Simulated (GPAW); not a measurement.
# Work function of 1T-MnCl2 monolayer at several levels, part 2 of 2

Aim: the work function of both faces of 1T-MnCl2 monolayer, and its spread over functionals and bases. Where a layer proves gapped, the work function hangs on where the smearing puts the Fermi level, and the band edges take its place.

GPAW 26.7.0; GPAW, PAW setups; layer in a repeated cell with vacuum, relaxation of atoms and in-plane cell (the session's first sound run).

So far, upper work function (eV): step 3 (plane waves, PBE) 5.40; step 6 (self-consistent run: xc = "vdW-DF2", GPAW, PAW setups, GPAW) 5.93; step 7 (OptPBE vdW: xc = "optPBE-vdW", GPAW, PAW setups, GPAW) 5.69; step 8 (self-consistent run: xc = "revPBE") 5.28; step 9 (real-space grid: mode = "fd", PBE, GPAW) 5.41.

**10. Atomic orbitals: mode = "lcao"**

Atom-centred orbitals end a few angstrom from the surface, which tests how much the density's tail matters.

The input, run.py:

```python
import json
import numpy as np
from ase import Atoms
from gpaw import GPAW

slab = Atoms(
    ['Cl', 'Mn', 'Cl'],
    positions=[
        [1.85663, 1.07193, 7.00000],
        [-0.00000, 0.00000, 8.38794],
        [0.00000, 2.14385, 9.77588]],
    cell=[[3.71326, 0.0, 0.0], [-1.85663, 3.21578, 0.0], [0.0, 0.0, 16.7759]],
    pbc=[True, True, False],
    magmoms=[0.0, 4.0, 0.0])

slab.calc = GPAW(mode='lcao', basis='dzp', h=0.18, xc='PBE', kpts={'size': (9, 9, 1), 'gamma': True},
                 occupations={'name': 'fermi-dirac', 'width': 0.05}, nbands='120%',
                 convergence={'density': 1e-05}, maxiter=200,
                 poissonsolver={'dipolelayer': 'xy'},
                 symmetry={'tolerance': 1e-3}, txt='slab.txt')
result = {}
energy = slab.get_potential_energy()
fermi = slab.calc.get_fermi_level()
v = slab.calc.get_electrostatic_potential().mean((0, 1)) - fermi
n = slab.calc.get_pseudo_density().mean((0, 1))
L = slab.cell[2, 2]
z = np.arange(len(v)) * L / len(v)
low, high = slab.positions[:, 2].min(), slab.positions[:, 2].max()
below, above = np.interp([low - 4.8, high + 4.8], z, v)
slopes = [np.interp(x, z, np.gradient(v, z)) for x in (low - 4.8, high + 4.8)]
eps = np.array([[slab.calc.get_eigenvalues(k, s) for k in range(len(slab.calc.get_ibz_k_points()))]
                for s in range(slab.calc.get_number_of_spins())]) - fermi
top, bottom = eps[eps < 0].max(), eps[eps > 0].min()
dipole = slab.get_dipole_moment()[2]
print(f'energy {energy:.4f} eV, Fermi level {fermi:.4f} eV, dipole {dipole:.5f} e A')
print(f'potential 4.8 A off the faces, from the Fermi level: lower {below:.4f} eV, upper {above:.4f} eV')
print(f'slope of the potential there: lower {slopes[0]:.5f}, upper {slopes[1]:.5f} eV/A')
print(f'nearest levels on the mesh: {top:.4f} and {bottom:.4f} eV')
print('magnetic moment', round(slab.get_magnetic_moment(), 3))
result.update(energy=energy, fermi=fermi, dipole=dipole, below=below, above=above, slopes=slopes, edges=[top, bottom],
              z=z.tolist(), v=v.tolist(), n=n.tolist(), positions=slab.positions.tolist(),
              forces=slab.get_forces(apply_constraint=False).tolist(), moments=slab.get_magnetic_moments().tolist())
json.dump(result, open('result.json', 'w'))
```

Launch:

```console
> OMP_NUM_THREADS=1 OPENBLAS_NUM_THREADS=1 python run.py
```

It took 42 s on 1 thread of Arm Neoverse V1, shared host; peak memory 0.23 GiB.

This step gave:

| Quantity | Value |
| --- | --- |
| levels nearest the Fermi level on the mesh | -1.008, 1.083 eV from the Fermi level |
| upper work function | 5.301 eV |
| lower work function | 5.298 eV |
| site moments | 0.06466, 4.399, 0.06466 μB |
| upper ionisation energy | 6.310 eV |
| sum of the site moments | 4.528 μB |

The electrostatic potential energy of an electron (without an applied field's), less the Fermi level, planar mean by z:

```tsv
z (Å)	electrostatic potential energy of an electron (without an applied field's), less the Fermi level, planar mean (eV)
0.0	5.30
0.5	5.30
1.0	5.30
1.5	5.30
2.0	5.30
2.5	5.30
3.0	5.30
3.5	5.30
4.0	5.30
4.5	5.30
5.0	5.28
5.5	5.10
6.0	4.01
6.5	-1.65
7.0	-13.2
7.5	-5.14
8.0	-6.19
8.5	-9.03
9.0	-4.22
9.5	-9.29
10.0	-9.10
10.5	1.95
11.0	4.73
11.5	5.22
12.0	5.29
12.5	5.30
13.0	5.30
13.5	5.30
14.0	5.30
14.5	5.30
15.0	5.30
15.5	5.30
16.0	5.30
16.5	5.30
```

The highest filled level lies 1.01 eV under the Fermi level, so the ionisation energy from the upper face is 5.301 + 1.01 = 6.310 eV, against 6.307 eV in the base run.

**11. All levels side by side**

Times are for 1 thread of Arm Neoverse V1, shared host. Results by setting:

```tsv
no.	run	upper ionisation energy (eV)	time	memory (GiB)
1	pw	6.307	63 s	0.23
2	RPBE	6.264	63 s	0.23
3	LDA	6.449	59 s	0.22
4	vdW DF2	6.696	66 s	0.37
5	optPBE vdW	6.558	74 s	0.38
6	revPBE	6.249	64 s	0.23
7	fd	6.311	2.3 min	0.48
8	lcao	6.310	42 s	0.23
```

**12. Side by side**

Results and costs are gathered.

This step: comparison of work functions, dipole and cost (GPAW 26.7.0).

Ladder, by row:

```tsv
step	code	work function, upper (eV)	work function, lower (eV)	dipole (e Å)	wall time (s)	peak memory (GiB)	threads
pw	GPAW	5.404	5.401	-1.83e-4	62.61	0.23	1
RPBE	GPAW	5.276	5.274	-1.83e-4	63.42	0.23	1
LDA	GPAW	5.749	5.746	-1.83e-4	58.89	0.22	1
vdW-DF2	GPAW	5.931	5.928	-1.83e-4	65.64	0.37	1
optPBE-vdW	GPAW	5.688	5.685	-1.83e-4	74.46	0.38	1
revPBE	GPAW	5.279	5.276	-1.83e-4	64.23	0.23	1
fd	GPAW	5.408	5.405	-2.02e-4	136.6	0.48	1
lcao	GPAW	5.301	5.298	-2.02e-4	41.99	0.23	1
```

**13. A changed run**

One more run, with changed settings.

This step: GPAW, PAW setups; slab in vacuum (GPAW 26.7.0).

Edit run.py of step 10 so:

```diff
@@ -3,3 +3,4 @@
 from ase import Atoms
-from gpaw import GPAW
+from gpaw import GPAW, PW
+from gpaw.external import ConstantElectricField
 
@@ -12,9 +13,9 @@
     cell=[[3.71326, 0.0, 0.0], [-1.85663, 3.21578, 0.0], [0.0, 0.0, 16.7759]],
-    pbc=[True, True, False],
+    pbc=[True, True, True],
     magmoms=[0.0, 4.0, 0.0])
 
-slab.calc = GPAW(mode='lcao', basis='dzp', h=0.18, xc='PBE', kpts={'size': (9, 9, 1), 'gamma': True},
-                 occupations={'name': 'fermi-dirac', 'width': 0.05}, nbands='120%',
-                 convergence={'density': 1e-05}, maxiter=200,
-                 poissonsolver={'dipolelayer': 'xy'},
+slab.calc = GPAW(mode=PW(400), xc='PBE', kpts={'size': (9, 9, 1), 'gamma': True},
+                 occupations={'name': 'fermi-dirac', 'width': 0.05}, nbands='160%',
+                 convergence={'density': 1e-05}, maxiter=100,
+                 external=ConstantElectricField(0.1, [0, 0, 1]),
                  symmetry={'tolerance': 1e-3}, txt='slab.txt')
```

The job ended after 4.1 min (1 thread; peak memory 0.34 GiB).

The run finished. A setting was moved off its sound value on purpose, so it serves as a test and not as the result.

The fault put into the input: a field without a dipole layer in a repeating cell (field = 0.1, dipole = false and pbc_z = true).

The two runs compared:

```tsv
quantity	this run	sound run	difference
dipole along the normal (e·Å)	0.034163	-1.827e-4	0.0343
sum of the site moments (μB)	4.4962	4.4962	-2.2e-5
```

The two runs differ clearly in the dipole along the normal: 0.0342 e·Å against -1.8e-4 e·Å.

**14. What came out**

```yaml
work_function_both_faces_fermi_level_placed_in_the_gap_by_the_smearing: 5.40 eV
ionisation_energy_from_the_upper_face_highest_filled_level_on_the_mesh: 6.31 eV
electron_affinity_from_the_upper_face_lowest_empty_kohn_sham_level_on_the_mesh: 4.50 eV
dipole_along_the_normal: -1.8e-4 e Å
```

**Reading.** With plane waves and PBE the ionisation energy from the upper face is 6.31 eV and the Kohn-Sham electron affinity 4.50 eV. The levels nearest the Fermi level on the mesh lie 1.81 eV apart, so the slab is gapped there: the smearing puts the Fermi level inside the gap, and from either face the ionisation energy is the work function plus 0.90 eV. Both are Kohn-Sham levels on the mesh, and semilocal gaps are too small, so the affinity tends to come out too large and the ionisation energy too small. Work functions of a gapped slab move with the place of the Fermi level in the gap; over the runs without a planted fault the highest filled level on the mesh lies 6.25 (revPBE) to 6.70 eV (vdW-DF2) under the upper vacuum level. One magnetic start was tried; another order may lie lower. The layer's cell and atoms come from the relaxation; spin-orbit coupling and temperature are left out.

[Logs are printed without paths, hosts, clocks, repeated set-up lines and the standing remarks that a program may print on its own settings, such as how far it seeks lower states.]

[Hosts, paths, dates, database ids (printed as entryN), source tags and the programs' standing remarks are cut or masked in the printed files.]
